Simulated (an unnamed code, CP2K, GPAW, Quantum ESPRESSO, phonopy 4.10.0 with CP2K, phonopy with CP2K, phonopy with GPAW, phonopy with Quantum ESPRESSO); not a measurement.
# TlH3Pb (Pm-3m): modes at Γ in several programs, part 2 of 2

Aim: the zone-centre modes of TlH3Pb (Pm-3m) from the forces on displaced atoms, in more than one program.

Quantum ESPRESSO 7.5; DFT LDA, plane waves, GBRV ultrasoft pseudopotentials (first level; the others are named where they enter).

So far, highest optical zone-centre mode (no LO-TO term) (cm⁻¹): step 5 (from forces to phonons, Quantum ESPRESSO LDA (own cell)) 254; step 8 (from forces to phonons, GPAW LDA (own cell)) 245.

The structure was built from a prototype and need not be the compound's stable phase.

### 11. Forces on displaced atoms, CP2K LDA DZVP-MOLOPT-SR-GTH (own cell)

Input file forces.py:

```python
import os
import numpy as np
from ase.io import read, write
from ase.units import Rydberg
from ase.calculators.cp2k import CP2K
from glob import glob

INP = '''&FORCE_EVAL
 &DFT
  &XC
   &XC_FUNCTIONAL PADE
   &END
  &END
  &MGRID
   REL_CUTOFF 60
  &END
  &QS
   EPS_DEFAULT 1E-12
  &END
  &KPOINTS
   SCHEME MONKHORST-PACK 8 8 8
   GAMMA_CENTERED T
  &END
  &SCF
   EPS_SCF 2E-8
   SCF_GUESS ATOMIC
   ADDED_MOS 10
   &DIAGONALIZATION
   &END
   &MIXING
    METHOD BROYDEN_MIXING
    ALPHA 0.2
    NBUFFER 10
   &END
   &SMEAR
    METHOD FERMI_DIRAC
    ELECTRONIC_TEMPERATURE 1160
   &END
  &END
 &END
&END'''

def calculator(label):
    return CP2K(command='mpirun -n 4 cp2k.psmp -s', label=label, xc=None, basis_set='DZVP-MOLOPT-SR-GTH', basis_set_file='BASIS_MOLOPT',
                potential_file='GTH_POTENTIALS', pseudo_potential='GTH-PADE', cutoff=800 * Rydberg, max_scf=200,
                stress_tensor=False, print_level='MEDIUM', inp=INP)

forces = []
for name in sorted(glob('POSCAR-*')):
    atoms = read(name, format='vasp')
    atoms.calc = calculator(name.replace('POSCAR', 'disp'))
    forces.append(atoms.get_forces())
    print(name, 'energy', round(atoms.get_potential_energy(), 6), 'eV  largest force', round(float(abs(forces[-1]).max()), 5), 'eV/A', flush=True)
    atoms.calc.close()
np.save('forces.npy', np.array(forces))
```

Input file POSCAR:

```
Tl Pb H 
 1.0000000000000000
     4.2431580999999996    0.0000000000000000    0.0000000000000000
     0.0000000000000000    4.2431580999999996    0.0000000000000000
     0.0000000000000000    0.0000000000000000    4.2431580999999996
 Tl  Pb  H  
   1   1   3
Direct
  0.0000000000000000  0.0000000000000000  0.0000000000000000
  0.5000000000000000  0.5000000000000000  0.5000000000000000
  0.5000000000000000  0.5000000000000000  0.0000000000000000
  0.5000000000000000  0.0000000000000000  0.5000000000000000
  0.0000000000000000  0.5000000000000000  0.5000000000000000
```

Input file displace.py:

```python
import phonopy
from phonopy.interface.calculator import read_crystal_structure, write_supercells_with_displacements

cell, info = read_crystal_structure('POSCAR', interface_mode='vasp')
ph = phonopy.Phonopy(cell, supercell_matrix=[1, 1, 1], primitive_matrix='P')
ph.generate_displacements(distance=0.01)
write_supercells_with_displacements('vasp', ph.supercell, ph.supercells_with_displacements)
ph.save('phonopy_disp.yaml')
print(len(ph.supercells_with_displacements), 'displaced supercells of', len(ph.supercell), 'atoms')
```

Run with:

```
python displace.py
python forces.py
```

The largest force components lie between 0.0077 and 0.013 eV/Å.

### 12. From forces to phonons, CP2K LDA DZVP-MOLOPT-SR-GTH (own cell)

Input file phonons.py:

```python
import numpy as np
import phonopy

ph = phonopy.load('phonopy_disp.yaml', produce_fc=False, is_nac=False)
f = np.load('forces.npy')
ph.forces = f - f.mean(axis=1, keepdims=True)
ph.produce_force_constants()
ph.symmetrize_force_constants()
ph.run_qpoints([[0, 0, 0]])
print('THz', np.round(ph.qpoints.frequencies[0], 3))
ph.set_irreps([0, 0, 0], degeneracy_tolerance=0.05)
ph.show_irreps()
```

Run with:

```
python phonons.py
```

Worked out from the results:

```
highest optical zone-centre mode (no LO-TO term) : 368.1 cm⁻¹
lowest optical zone-centre mode                  : -542.8 cm⁻¹
```

No LO-TO term; unit eigenvectors of the mass-weighted matrix. The modes at Γ (shares of kinetic energy by element, %) (negative means imaginary):

| mode | frequency (cm⁻¹) | symmetry | Tl % | Pb % | H % |
| --- | --- | --- | --- | --- | --- |
| 1 | -542.8 | T1u | 0 | 1 | 99 |
| 2 | -542.8 | T1u | 0 | 1 | 99 |
| 3 | -542.8 | T1u | 0 | 1 | 99 |
| 4 | 0.0 | T1u | 49 | 50 | 1 |
| 5 | 0.0 | T1u | 49 | 50 | 1 |
| 6 | 0.0 | T1u | 49 | 50 | 1 |
| 7 | 44.6 | T1u | 50 | 47 | 2 |
| 8 | 44.6 | T1u | 50 | 47 | 2 |
| 9 | 44.6 | T1u | 50 | 47 | 2 |
| 10 | 319.3 | T1u | 0 | 2 | 98 |
| 11 | 319.3 | T1u | 0 | 2 | 98 |
| 12 | 319.3 | T1u | 0 | 2 | 98 |
| 13 | 368.1 | T2u | 0 | 0 | 100 |
| 14 | 368.1 | T2u | 0 | 0 | 100 |
| 15 | 368.1 | T2u | 0 | 0 | 100 |

Displacements in mode 3 (-542.8 cm⁻¹), the largest set to 1:
```
Tl1  0.00  0.00  0.00
Pb2  0.00  0.00  0.00
H3  -0.03  0.00  0.00
H4  -0.03  0.00  0.00
H5   1.00  0.00  0.00
```

Displacements in mode 8 (44.6 cm⁻¹), the largest set to 1:
```
Tl1  0.52  0.00  0.00
Pb2 -0.50  0.00  0.00
H3  -1.00  0.00  0.00
H4  -1.00  0.00  0.00
H5  -0.62  0.00  0.00
```

The highest optical mode goes from 254 cm⁻¹ in the first level to 368 cm⁻¹, in a cell 2.1 % smaller, far more than the cell should explain.

### 13. Side by side: Quantum ESPRESSO LDA GBRV ultrasoft 40 (own cell) and CP2K LDA DZVP-MOLOPT-SR-GTH 800 (own cell)

Worked out from the results:

- root-mean-square difference: 205.9 cm⁻¹
- largest difference: 386.0 cm⁻¹

Optical modes, paired by symmetry label. Frequencies side by side, by row:

```
q (reciprocal lattice)  mode  Quantum ESPRESSO LDA GBRV ultrasoft 40 (own cell) (cm⁻¹)  CP2K LDA DZVP-MOLOPT-SR-GTH 800 (own cell) (cm⁻¹)
                 0 0 0     1                                                    -156.8                                             -542.8
                 0 0 0     2                                                    -156.8                                             -542.8
                 0 0 0     3                                                    -156.8                                             -542.8
                 0 0 0     7                                                      64.4                                              44.56
                 0 0 0     8                                                      64.4                                              44.56
                 0 0 0     9                                                      64.4                                              44.56
                 0 0 0    10                                                     241.7                                              368.1
                 0 0 0    11                                                     241.7                                              368.1
                 0 0 0    12                                                     241.7                                              368.1
                 0 0 0    13                                                     254.4                                              319.3
                 0 0 0    14                                                     254.4                                              319.3
                 0 0 0    15                                                     254.4                                              319.3
```

The largest difference on the solved modes is 386.0 cm⁻¹, 152 % of the first level's highest frequency, on a mode that goes from 157i to 543i cm⁻¹.

### 14. All levels side by side

Results are set side by side.

Optical modes at the zone centre, no LO-TO term. Levels:

```csv
level,volume (Å³/atom),highest (cm⁻¹),median (cm⁻¹),lowest optical (cm⁻¹),imaginary modes
Quantum ESPRESSO LDA GBRV ultrasoft 40 (own cell),15.6,254.4,153,-156.8,3
GPAW LDA 650 (own cell),15.56,244.7,135.4,-186.4,3
CP2K LDA DZVP-MOLOPT-SR-GTH 800 (own cell),15.28,368.1,181.9,-542.8,3
```

The highest mode spans 244.7 to 368.1 cm⁻¹ over the rows.

### 15. Results

```yaml
space_group_after_relaxation: Pm-3m
highest_and_lowest_optical_mode_quantum_espresso_lda_gbrv_ultrasoft_40_own_cell: 254 and -157 cm⁻¹
highest_and_lowest_optical_mode_gpaw_lda_650_own_cell: 245 and -186 cm⁻¹
highest_and_lowest_optical_mode_cp2k_lda_dzvp_molopt_sr_gth_800_own_cell: 368 and -543 cm⁻¹
highest_optical_zone_centre_mode_no_lo_to_term_first_level: 254.4 cm⁻¹
```

With Quantum ESPRESSO LDA the optical modes of TlH3Pb at the zone centre run from 157i to 254 cm⁻¹, so the structure is a saddle point at this level. Each in its own relaxed cell, GPAW LDA 650 misses Quantum ESPRESSO LDA GBRV ultrasoft 40 by 9.0 %, and CP2K LDA DZVP-MOLOPT-SR-GTH 800, the farthest, misses it by 81 % of its highest frequency (root mean square). GPAW LDA 650 (own cell) and CP2K LDA DZVP-MOLOPT-SR-GTH 800 (own cell) stand 76 % apart by the same measure. Imaginary modes count as negative numbers here; near zero a small change of the force constants moves a frequency far, so these shares overstate differences in soft modes and another measure could rank the levels otherwise. Every level has imaginary modes at the zone centre, so this structure is a saddle point. These are harmonic frequencies at zero temperature: anharmonic shifts and linewidths and thermal expansion are left out. Spin-orbit coupling is left out, which can matter for the heavy elements here. In a metal the frequencies hang on the k mesh and the smearing, most of all near Kohn anomalies. The unnamed code's run uses PAW files made for PBE under another functional. The structure is a hypothetical one, built on a prototype. The electrons are smeared by 0.0999611 and 0.1 eV in the forces, which acts like an electron temperature; in a metal or semimetal, modes can move by several per cent with it and with the k mesh.

[Host names and launcher messages were left out of these logs when they were recorded.]

[Logs are printed without paths, hosts, clocks, repeated set-up lines and the standing remarks that a program may print on its own settings, such as how far it seeks lower states.]

[Hosts, paths, dates, database ids (printed as entryN), source tags and the programs' standing remarks are cut or masked in the printed files.]
